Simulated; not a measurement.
# 1T-CdBr2 monolayer: dipole of the cell against applied field, fitted and tested on a withheld row

System: 1T-CdBr2 monolayer, 2 Br and 1 Cd in the cell. Cell as run: a = 3.995, b = 3.995, c = 21.173 Å, angles 90.0, 90.0, 120.0°, 3 atoms. From the study “1T-CdBr2 monolayer in a perpendicular field”.

Method: plane-wave DFT, PBE-D3(BJ), built-in PAW; response to a field along the normal, atoms held. The program's warnings: xc potential rough in thin density. Semilocal functionals give gaps that are too small, and excitons are not included. The field series itself is without spin-orbit coupling.

Results; the value marked ? is withheld:

```tsv
applied field (V/Å)	dipole of the cell (e·Å)
-0.2	-0.0710
-0.1	-0.0355
0	0.0000
0.1	0.0355
0.2	0.0710
0.35	?
```

**Question.** Choose a law, fit it, and give the withheld dipole of the cell (applied field = 0.35 V/Å).

**Law.** In a weak field the induced dipole is proportional to the field, so the points should lie on a straight line whose intercept is the permanent dipole. In symbols, p = c0 + c1 F, with dipole of the cell in e·Å.

**Fit.** Least squares on 5 rows: the means are -5.5511e-18 for F and 2.7756e-18 for the value; the sums about the means are Sxx = 0.1 and Sxy = 0.0355. So c1 = Sxy/Sxx = 0.355 and c0 = 2.7756e-18 − c1 × (-5.5511e-18) = 0.

```tsv
applied field (V/Å)	computed	fit	computed − fit
-0.2	-0.0710	-0.07100	0.00000
-0.1	-0.0355	-0.03550	0.00000
0	0.0000	0.00000	0.00000
0.1	0.0355	0.03550	0.00000
0.2	0.0710	0.07100	0.00000
```

The slope, 0.355 e Å²/V, is the response of the cell; times 14.40 eV Å it is a polarisability volume α of 5.11 Å³. Over the cell's area of 13.82 Å², 4πα/A = 4.65 Å, which in a slab model is d (1 − 1/ε).

**Prediction.** At applied field = 0.35 V/Å the law predicts 0.12425 e·Å. The computed value is 0.1243 e·Å, within one unit of its last digit of the prediction. The row lies beyond the fitted rows, so this is an extrapolation. The miss is of the size of the rounding of the printed values.

Measured cost of this study's runs, whether or not they are used above (PBE-D3(BJ), CdBr2, 3 atoms, k-mesh 12×12×1, cutoff 420 eV), all on 4 threads of Arm Neoverse V1, shared host:

| run | runs | wall time |
| --- | --- | --- |
| SCF, bands and DOS | 2 | 11 s each |
| SCF and bands | 4 | 6.3 to 6.6 s each |

[Logs are printed without paths, hosts, clocks, repeated set-up lines and the standing remarks that a program may print on its own settings, such as how far it seeks lower states.]

[Hosts, paths, dates, database ids (printed as entryN), source tags and the programs' standing remarks are cut or masked in the printed files.]

[Maps of the electrostatic potential energy from the program leave out the sawtooth potential of an applied field or a dipole correction, so their vacuum need not be flat; planar profiles and work functions include it.]
